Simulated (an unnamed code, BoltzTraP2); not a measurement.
# NaTlI2 (invented, CuAu-ordered zincblende type): band edges against volume, part 3 of 4

Aim: follow the gap, extrema and masses of NaTlI2 (invented, CuAu-ordered zincblende type) with volume. The cell was relaxed beforehand at this level; its volume lies 28.4 % over that of the starting entry.

unnamed code; DFT PBEsol, scalar-relativistic, plane waves, PAW.

So far, gap on the ground-state mesh (eV): step 2 (tighter thresholds) 2.62; step 3 (curvature at the band edges) 2.62; step 5 (band mesh and path, band mesh 8×8×6, V/V0 1.06) 2.69; step 6 (effective masses, V/V0 1.06) 2.69; step 9 (curvature at the band edges, V/V0 1.03) 2.66.

## (10) Another volume, V/V0 0.97

The next volume of the series.

The cell differs from the one that the last finished run ended in (a 5.268 → 5.163 Å, b 5.268 → 5.163 Å, c 7.518 → 7.374 Å).

Input file input.yaml:

```yaml
crystal:
  lattice:
    - [5.1625404056, 0.0, 0.0]
    - [0.0, 5.1625404056, 0.0]
    - [0.0, 0.0, 7.3735669912]
  atoms:
    - { symbol: Na, position: [0.0, 0.0, 0.0] }
    - { symbol: Tl, position: [0.5, 0.5, 0.5] }
    - { symbol: I, position: [0.0, 0.5, 0.2192142035] }
    - { symbol: I, position: [0.5, 0.0, 0.7807857965] }
kpoints:
  mp_grid: { grid: [6, 6, 4] }
hamiltonian:
  xc: pbesol
scf:
  occupations: { method: gaussian, width: 0.02 }
output:
  forces: true
  stress: true
  eigenvalues: true
relax:
  adjacent_minimum: "off"
  f_tol: 0.001
  max_steps: 60
  cell: { stress_tol: 0.02, fix: [volume] }
```

Started as:

```
> dft run input.yaml --threads 4 --pin off --max-ram 8192MiB --backend cpu --events-out ev --progress --plain --runs-dir out
```

Numbers of over 12 decimals in the logs are rounded to 6 here.

Log:

```text
[...]
Crystal: 4 atoms, lattice volume = 196.519 Å³
Basis set: ecut = 420 eV, 3849 PW (Γ), exchange–correlation on 72×72×100 points (8 copies of the dense FFT grid, shifted against one another)
Bands: 34, of which v1, the nominal top of the filled ones, is band 28 counted from 1 (27 counted from 0)
Symmetry: 8 space group operations
[...]
k-points: 30 of 144 (time reversal used)
[...]
--- Relaxed structure (3 steps of the walk, 3 accepted, 1 SCFs on fresh bases) ---
[...]
cell:  # Å, volume = 196.5190 Å³
    - [5.162576, 0, 0]
    - [0, 5.162576, 0]
    - [0, 0, 7.373466]
  atoms:
    - { symbol: Na, position: [0, 0, 0] }
    - { symbol: Tl, position: [0.5, 0.5, 0.500000] }
    - { symbol: I, position: [0, 0.5, 0.217815] }
    - { symbol: I, position: [0.5, 0, 0.782185] }
[key lines of the parts left out:]
SCF converged after 7 iterations
Free energy (F): -27639.330340 eV
Fermi energy:    3.507304 eV
P = ⅓ Tr σ = 0.3521 GPa (3.521 kbar)
```

Elapsed: 20 s, on 4 threads of Arm Neoverse V1, shared host; peak memory 0.57 GiB; 80 s of CPU time.

Step by step:

| step | energy less that of the first step (eV) | largest force component (eV/Å) | pressure (GPa) | volume (Å³) |
| --- | --- | --- | --- | --- |
| 1 | 0.0000 | 0.0247 | 0.37 | 196.52 |
| 2 | -0.0002 | 0.0069 | 0.36 | 196.52 |
| 3 | -0.0003 | 0.0002 | 0.35 | 196.52 |
| 4* | -0.0003 | 0.0002 | 0.35 | 196.52 |

Relaxation steps marked * repeat the geometry before them on a plane-wave basis chosen anew for their cell, so energy and pressure can jump there.

The run keeps the 8 symmetry operations that it works with, so distortions that break them were not tested.

| conventional cell, symmetrised | before | after | change |
| --- | --- | --- | --- |
| a (Å) | 5.163 | 5.163 | +0.0 % |
| b (Å) | 5.163 | 5.163 | +0.0 % |
| c (Å) | 7.374 | 7.373 | -0.0 % |
| volume (Å³/atom) | 49.13 | 49.13 | +0.0 % |

The atoms that moved most (Å, as changes of fractional coordinates times the final cell):

| atom | dx | dy | dz | length |
| --- | --- | --- | --- | --- |
| I3 | 0.000 | 0.000 | -0.010 | 0.010 |
| I4 | 0.000 | 0.000 | 0.010 | 0.010 |

The relaxed structure:

```xyz
4
Lattice="5.1626 0.0000 0.0000 0.0000 5.1626 0.0000 0.0000 0.0000 7.3735" Properties=species:S:1:pos:R:3 pbc="T T T"
Na    0.0000    0.0000    0.0000
Tl    2.5813    2.5813    3.6867
I     0.0000    2.5813    1.6060
I     2.5813    0.0000    5.7674
```

The cell grew by 0.0 % in volume. From the first step to the last the energy fell by 0.000 eV, across changes of basis, and the largest move was 0.010 Å (I3 and 1 other atom alike).

## (11) Band mesh and path, band mesh 8×8×6, V/V0 0.97

Input file input.yaml:

```yaml
crystal:
  lattice:
    - [5.1625758237, 0.0, 0.0]
    - [0.0, 5.1625758237, 0.0]
    - [0.0, 0.0, 7.3734658181]
  atoms:
    - { symbol: Na, position: [0.0, 0.0, 0.0] }
    - { symbol: Tl, position: [0.5, 0.5, 0.5] }
    - { symbol: I, position: [0.0, 0.5, 0.217814781] }
    - { symbol: I, position: [0.5, 0.0, 0.782185219] }
kpoints:
  mp_grid: { grid: [6, 6, 4] }
  band_path:
    path:
      - [[0.0, 0.0, 0.0], [0.0, 0.5, 0.0], [0.5, 0.5, 0.0], [0.0, 0.0, 0.0], [0.0, 0.0, 0.5], [0.0, 0.5, 0.5], [0.5, 0.5, 0.5], [0.0, 0.0, 0.5]]
      - [[0.0, 0.5, 0.0], [0.0, 0.5, 0.5]]
      - [[0.5, 0.5, 0.0], [0.5, 0.5, 0.5]]
    npoints: 8
hamiltonian:
  xc: pbesol
scf:
  occupations: { method: gaussian, width: 0.01 }
  n_extra_bands: 10
output:
  eigenvalues: true
  boltztrap: { nscf_kmesh: [8, 8, 6] }
checkpoint:
  read: start.run
  write: ck
  compress: false
  write_wavefunctions: false
  write_every: 100000
```

Log:

```text
[...]
Crystal: 4 atoms, lattice volume = 196.519 Å³
Basis set: ecut = 420 eV, 3849 PW (Γ)
Bands: 38, of which v1, the nominal top of the filled ones, is band 28 counted from 1 (27 counted from 0)
Symmetry: 8 space group operations
[...]
k-points: 30 of 144 (time reversal used)
[...]
--- Band table (eV; the first three rows and the last of 30) ---
  k-point 0: bands = [... 24 lower, 0.8970, 1.0277, 1.0277, 1.1041, 5.1679, 5.9106, 6.3257, 6.3257, ... 6 higher]
  k-point 1: bands = [... 24 lower, 0.5539, 0.9383, 0.9383, 1.5586, 4.9815, 6.2212, 6.4039, 6.4039, ... 6 higher]
  k-point 2: bands = [... 24 lower, 0.7283, 0.7462, 0.7462, 1.8281, 4.7986, 6.4870, 6.4870, 6.7739, ... 6 higher]
  k-point 29: bands = [... 24 lower, 0.3910, 0.3910, 0.4932, 2.2161, 5.7794, 5.7794, 7.2054, 7.6356, ... 6 higher]
[key lines of the parts left out:]
SCF converged after 3 iterations
Free energy (F): -27639.330368 eV
Fermi energy:    3.507347 eV
```

Wall time 21 s (4 threads); peak memory 0.62 GiB.

The electronic bands at the labelled points (eV, zero at the Fermi level of the run; v1 is the highest filled band, c1 the lowest empty one):

```csv
point,v4,v3,v2,v1,c1,c2,c3,c4
Γ,-2.61,-2.48,-2.48,-2.40,1.66,2.40,2.82,2.82
halfway,-2.92,-2.77,-2.53,-1.75,1.95,2.31,2.88,3.40
X,-3.13,-2.71,-2.68,-1.52,2.14,2.46,2.94,3.67
halfway,-3.09,-2.98,-2.84,-1.58,1.83,2.02,3.25,4.24
M,-3.05,-3.05,-2.88,-1.83,1.53,1.53,3.82,4.09
halfway,-3.14,-2.80,-2.75,-1.59,1.85,2.36,2.91,4.15
Γ,-2.61,-2.48,-2.48,-2.40,1.66,2.40,2.82,2.82
halfway,-2.95,-2.57,-2.57,-1.95,1.47,2.71,2.90,2.90
Z,-2.78,-2.76,-2.76,-1.68,1.29,2.98,2.98,3.27
halfway,-2.79,-2.73,-2.73,-1.81,1.91,2.43,2.84,3.67
R,-2.69,-2.69,-2.68,-2.16,1.89,2.70,2.88,3.82
halfway,-3.00,-2.88,-2.76,-1.56,2.15,2.33,3.47,3.94
A,-3.12,-3.12,-3.01,-1.29,2.27,2.27,3.70,4.13
halfway,-3.10,-2.78,-2.64,-1.61,2.20,2.53,2.70,4.25
Z,-2.78,-2.76,-2.76,-1.68,1.29,2.98,2.98,3.27
jump to X,-3.13,-2.71,-2.68,-1.52,2.14,2.46,2.94,3.67
halfway,-2.86,-2.70,-2.68,-1.79,2.01,2.67,2.81,3.70
R,-2.69,-2.69,-2.68,-2.16,1.89,2.70,2.88,3.82
jump to M,-3.05,-3.05,-2.88,-1.83,1.53,1.53,3.82,4.09
halfway,-3.08,-3.08,-2.94,-1.54,1.83,1.83,3.89,4.08
A,-3.12,-3.12,-3.01,-1.29,2.27,2.27,3.70,4.13
```

On this path the gap is indirect, 2.58 eV, with the valence top at A and the conduction bottom at Z. The least direct gap is 2.97 eV.

## (12) Effective masses, V/V0 0.97

input.yaml, the sections that differ from step 11:

```yaml
kpoints:
  mp_grid: { grid: [6, 6, 4] }
output:
  eigenvalues: true
  eigenstates:
    kpoints:
      - [0.0, 0.0, -0.5]
      - [0.006573196, 0.0, -0.5]
      - [0.0, 0.006573196, -0.5]
      - [0.0, 0.0, -0.490611812]
      - [0.004647951, 0.004647951, -0.5]
      - [0.004647951, -0.004647951, -0.5]
      - [0.004647951, 0.0, -0.493361548]
      - [0.004647951, 0.0, -0.506638452]
      [... 257 more points cut here ...]
# crystal, hamiltonian, scf, checkpoint: as in step 11
```

Log:

```text
[...]
Crystal: 4 atoms, lattice volume = 196.519 Å³
Basis set: ecut = 420 eV, 3849 PW (Γ)
Bands: 38, of which v1, the nominal top of the filled ones, is band 28 counted from 1 (27 counted from 0)
Symmetry: 8 space group operations
[...]
k-points: 30 of 144 (time reversal used)
[...]
--- Band table (eV; the first three rows and the last of 30) ---
  k-point 0: bands = [... 24 lower, 0.8970, 1.0277, 1.0277, 1.1041, 5.1679, 5.9106, 6.3257, 6.3257, ... 6 higher]
  k-point 1: bands = [... 24 lower, 0.5539, 0.9383, 0.9383, 1.5586, 4.9815, 6.2212, 6.4039, 6.4039, ... 6 higher]
  k-point 2: bands = [... 24 lower, 0.7283, 0.7462, 0.7462, 1.8281, 4.7986, 6.4870, 6.4870, 6.7739, ... 6 higher]
  k-point 29: bands = [... 24 lower, 0.3910, 0.3910, 0.4932, 2.2161, 5.7794, 5.7794, 7.2054, 7.6356, ... 6 higher]
[key lines of the parts left out:]
SCF converged after 3 iterations
Free energy (F): -27639.330368 eV
Fermi energy:    3.507347 eV
```

Elapsed: 50 s, on 4 threads; peak memory 1.1 GiB.

Principal masses from central differences at 0.008 and 0.03 1/Å; none where several bands meet, where no mass tensor could be fitted or where the gap at the point is too small for a parabola. Band extrema:

```csv
band,point,k1,k2,k3,valleys in the zone,degeneracy,E - E_VBM (eV),direct gap there (eV),m1 (m_e),m2 (m_e),m3 (m_e),DOS mass of one valley (m_e),conductivity mass (m_e),non-parabolicity (1/eV)
conduction,Z,0,0,-0.5,1,1,2.583,2.97,0.426,0.426,0.749,0.514,0.497,-
conduction,M,-0.5,-0.5,0,1,2,2.82,3.358,-,-,-,-,-,-
conduction,R,0,-0.5,-0.5,2,1,3.177,4.044,0.856,1.11,1.24,1.05,1.04,-
valence,A,-0.5,-0.5,-0.5,1,1,0,3.563,0.589,1.33,1.33,1.02,0.938,-
valence,"(0.11,-0.5,0)",0.1082,-0.5,0,4,1,-0.2208,3.579,0.734,2.09,2.43,1.55,1.33,-
```

At V/V0 = 0.97 the gap is 2.58 eV, from A to Z, against 2.66 eV (A to Z) at 1.03.

## (13) Another volume, V/V0 0.94

The next volume of the series.

The cell differs from the one that the last finished run ended in (a 5.163 → 5.109 Å, b 5.163 → 5.109 Å, c 7.373 → 7.297 Å).

Input file input.yaml:

```yaml
crystal:
  lattice:
    - [5.1087600321, 0.0, 0.0]
    - [0.0, 5.1087600321, 0.0]
    - [0.0, 0.0, 7.2967534157]
  atoms:
    - { symbol: Na, position: [0.0, 0.0, 0.0] }
    - { symbol: Tl, position: [0.5, 0.5, 0.5] }
    - { symbol: I, position: [0.0, 0.5, 0.2192142035] }
    - { symbol: I, position: [0.5, 0.0, 0.7807857965] }
kpoints:
  mp_grid: { grid: [6, 6, 4] }
hamiltonian:
  xc: pbesol
scf:
  occupations: { method: gaussian, width: 0.02 }
output:
  forces: true
  stress: true
  eigenvalues: true
relax:
  adjacent_minimum: "off"
  f_tol: 0.001
  max_steps: 60
  cell: { stress_tol: 0.02, fix: [volume] }
```

Log:

```text
[...]
Crystal: 4 atoms, lattice volume = 190.441 Å³
Basis set: ecut = 420 eV, 3721 PW (Γ), exchange–correlation on 72×72×100 points (8 copies of the dense FFT grid, shifted against one another)
Bands: 34, of which v1, the nominal top of the filled ones, is band 28 counted from 1 (27 counted from 0)
Symmetry: 8 space group operations
[...]
k-points: 30 of 144 (time reversal used)
[...]
--- Relaxed structure (3 steps of the walk, 3 accepted, 1 SCFs on fresh bases) ---
[...]
cell:  # Å, volume = 190.4411 Å³
    - [5.107945, 0, -1.1309198625082742e-19]
    - [0, 5.107945, 0]
    - [-1.6152732400406267e-19, 0, 7.299081]
  atoms:
    - { symbol: Na, position: [0, 0, 0] }
    - { symbol: Tl, position: [0.5, 0.5, 0.500000] }
    - { symbol: I, position: [1.1043922334803812e-19, 0.5, 0.216428] }
    - { symbol: I, position: [0.5, 0, 0.783572] }
[key lines of the parts left out:]
SCF converged after 7 iterations
Free energy (F): -27639.309265 eV
Fermi energy:    3.779515 eV
P = ⅓ Tr σ = 0.7713 GPa (7.713 kbar)
```

The job ended after 19 s (4 threads; peak memory 0.57 GiB; 75 s of CPU time).

The steps of the relaxation:

```csv
step,energy less that of the first step (eV),largest force component (eV/Å),pressure (GPa),volume (Å³)
1,0.0000,0.0535,0.80,190.44
2,-0.0010,0.0115,0.78,190.44
3,-0.0011,0.0003,0.77,190.44
4*,-0.0011,0.0003,0.77,190.44
```

Relaxation steps marked * repeat the geometry before them on a plane-wave basis chosen anew for their cell, so energy and pressure can jump there.

The run keeps the 8 symmetry operations that it works with, so distortions that break them were not tested.

| conventional cell, symmetrised | before | after | change |
| --- | --- | --- | --- |
| a (Å) | 5.109 | 5.108 | -0.0 % |
| b (Å) | 5.109 | 5.108 | -0.0 % |
| c (Å) | 7.297 | 7.299 | +0.0 % |
| volume (Å³/atom) | 47.61 | 47.61 | +0.0 % |

The atoms that moved most (Å, as changes of fractional coordinates times the final cell):

```
atom     dx     dy      dz  length
  I4  0.000  0.000   0.020   0.020
  I3  0.000  0.000  -0.020   0.020
```

The relaxation ends with a largest force component of 2.6e-4 eV/Å.

## (14) Band mesh and path, band mesh 8×8×6, V/V0 0.94

Input file input.yaml:

```yaml
crystal:
  lattice:
    - [5.1079452484, 0.0, 0.0]
    - [0.0, 5.1079452484, 0.0]
    - [0.0, 0.0, 7.2990814554]
  atoms:
    - { symbol: Na, position: [0.0, 0.0, 0.0] }
    - { symbol: Tl, position: [0.5, 0.5, 0.5] }
    - { symbol: I, position: [0.0, 0.5, 0.2164283457] }
    - { symbol: I, position: [0.5, 0.0, 0.7835716543] }
kpoints:
  mp_grid: { grid: [6, 6, 4] }
  band_path:
    path:
      - [[0.0, 0.0, 0.0], [0.0, 0.5, 0.0], [0.5, 0.5, 0.0], [0.0, 0.0, 0.0], [0.0, 0.0, 0.5], [0.0, 0.5, 0.5], [0.5, 0.5, 0.5], [0.0, 0.0, 0.5]]
      - [[0.0, 0.5, 0.0], [0.0, 0.5, 0.5]]
      - [[0.5, 0.5, 0.0], [0.5, 0.5, 0.5]]
    npoints: 8
hamiltonian:
  xc: pbesol
scf:
  occupations: { method: gaussian, width: 0.01 }
  n_extra_bands: 10
output:
  eigenvalues: true
  boltztrap: { nscf_kmesh: [8, 8, 6] }
checkpoint:
  read: start.run
  write: ck
  compress: false
  write_wavefunctions: false
  write_every: 100000
```

Log:

```text
[...]
Crystal: 4 atoms, lattice volume = 190.441 Å³
Basis set: ecut = 420 eV, 3721 PW (Γ)
Bands: 38, of which v1, the nominal top of the filled ones, is band 28 counted from 1 (27 counted from 0)
Symmetry: 8 space group operations
[...]
k-points: 30 of 144 (time reversal used)
[...]
--- Band table (eV; the first three rows and the last of 30) ---
  k-point 0: bands = [... 24 lower, 1.1053, 1.2520, 1.2520, 1.3481, 5.4137, 6.1922, 6.6034, 6.6034, ... 6 higher]
  k-point 1: bands = [... 24 lower, 0.7474, 1.1564, 1.1564, 1.8241, 5.2349, 6.4935, 6.6896, 6.6896, ... 6 higher]
  k-point 2: bands = [... 24 lower, 0.9303, 0.9538, 0.9538, 2.1134, 5.0480, 6.7816, 6.7816, 7.0155, ... 6 higher]
  k-point 29: bands = [... 24 lower, 0.5733, 0.5733, 0.6861, 2.5111, 6.0448, 6.0448, 7.4845, 7.8901, ... 6 higher]
[key lines of the parts left out:]
SCF converged after 3 iterations
Free energy (F): -27639.309294 eV
Fermi energy:    3.779558 eV
```

It took 20 s on 4 threads; peak memory 0.61 GiB.

## (15) Curvature at the band edges, V/V0 0.94

input.yaml, the sections that differ from step 14:

```yaml
kpoints:
  mp_grid: { grid: [6, 6, 4] }
output:
  eigenvalues: true
  eigenstates:
    kpoints:
      - [0.0, 0.0, -0.5]
      - [0.006503638, 0.0, -0.5]
      - [0.0, 0.006503638, -0.5]
      - [0.0, 0.0, -0.490706521]
      - [0.004598766, 0.004598766, -0.5]
      - [0.004598766, -0.004598766, -0.5]
      - [0.004598766, 0.0, -0.493428518]
      - [0.004598766, 0.0, -0.506571482]
      [... 257 more points cut here ...]
# crystal, hamiltonian, scf, checkpoint: as in step 14
```

Log:

```text
[...]
Crystal: 4 atoms, lattice volume = 190.441 Å³
Basis set: ecut = 420 eV, 3721 PW (Γ)
Bands: 38, of which v1, the nominal top of the filled ones, is band 28 counted from 1 (27 counted from 0)
Symmetry: 8 space group operations
[...]
k-points: 30 of 144 (time reversal used)
[...]
--- Band table (eV; the first three rows and the last of 30) ---
  k-point 0: bands = [... 24 lower, 1.1053, 1.2520, 1.2520, 1.3481, 5.4137, 6.1922, 6.6034, 6.6034, ... 6 higher]
  k-point 1: bands = [... 24 lower, 0.7474, 1.1564, 1.1564, 1.8241, 5.2349, 6.4935, 6.6896, 6.6896, ... 6 higher]
  k-point 2: bands = [... 24 lower, 0.9303, 0.9538, 0.9538, 2.1134, 5.0480, 6.7816, 6.7816, 7.0155, ... 6 higher]
  k-point 29: bands = [... 24 lower, 0.5733, 0.5733, 0.6861, 2.5111, 6.0448, 6.0448, 7.4845, 7.8901, ... 6 higher]
[key lines of the parts left out:]
SCF converged after 3 iterations
Free energy (F): -27639.309294 eV
Fermi energy:    3.779558 eV
```

Elapsed: 46 s, on 4 threads; peak memory 1.1 GiB.

At V/V0 = 0.94 the gap is 2.54 eV, from A to Z, against 2.58 eV (A to Z) at 0.97.

## (16) Another volume, V/V0 0.9

The next volume of the series.

The cell differs from the one that the last finished run ended in (a 5.108 → 5.035 Å, b 5.108 → 5.035 Å, c 7.299 → 7.192 Å).

Input file input.yaml:

```yaml
crystal:
  lattice:
    - [5.0352424719, 0.0, 0.0]
    - [0.0, 5.0352424719, 0.0]
    - [0.0, 0.0, 7.1917495586]
  atoms:
    - { symbol: Na, position: [0.0, 0.0, 0.0] }
    - { symbol: Tl, position: [0.5, 0.5, 0.5] }
    - { symbol: I, position: [0.0, 0.5, 0.2192142035] }
    - { symbol: I, position: [0.5, 0.0, 0.7807857965] }
kpoints:
  mp_grid: { grid: [6, 6, 4] }
hamiltonian:
  xc: pbesol
scf:
  occupations: { method: gaussian, width: 0.02 }
output:
  forces: true
  stress: true
  eigenvalues: true
  write_density: true
  write_potential: true
  elf: true
  volumetric_format: npy
relax:
  adjacent_minimum: "off"
  f_tol: 0.001
  max_steps: 60
  cell: { stress_tol: 0.02, fix: [volume] }
```

Log:

```text
[...]
Crystal: 4 atoms, lattice volume = 182.337 Å³
Basis set: ecut = 420 eV, 3581 PW (Γ), exchange–correlation on 72×72×100 points (8 copies of the dense FFT grid, shifted against one another)
Bands: 34, of which v1, the nominal top of the filled ones, is band 28 counted from 1 (27 counted from 0)
Symmetry: 8 space group operations
[...]
k-points: 30 of 144 (time reversal used)
[...]
--- Relaxed structure (3 steps of the walk, 3 accepted, 1 SCFs on fresh bases) ---
[...]
cell:  # Å, volume = 182.3372 Å³
    - [5.033271, 0.0, 0]
    - [0.0, 5.033271, 0.0]
    - [0, 0.0, 7.197384]
  atoms:
    - { symbol: Na, position: [0, 0.0, 1.2060510880154323e-19] }
    - { symbol: Tl, position: [0.500000, 0.500000, 0.5] }
    - { symbol: I, position: [0, 0.500000, 0.214587] }
    - { symbol: I, position: [0.500000, 0.0, 0.785413] }
[key lines of the parts left out:]
SCF converged after 6 iterations
Free energy (F): -27639.253604 eV
Fermi energy:    4.173511 eV
P = ⅓ Tr σ = 1.4558 GPa (14.558 kbar)
```

The job ended after 20 s (4 threads; peak memory 0.56 GiB; 79 s of CPU time).

The relaxation ends with a largest force component of 2.1e-4 eV/Å.

(Part 3 of 4 ends here.)

[Launcher and loader lines and one remark on files are left out of these logs.]

[Logs are printed without paths, hosts, clocks, repeated set-up lines and the standing remarks that a program may print on its own settings, such as how far it seeks lower states.]

[Hosts, paths, dates, database ids (printed as entryN), source tags and the programs' standing remarks are cut or masked in the printed files.]
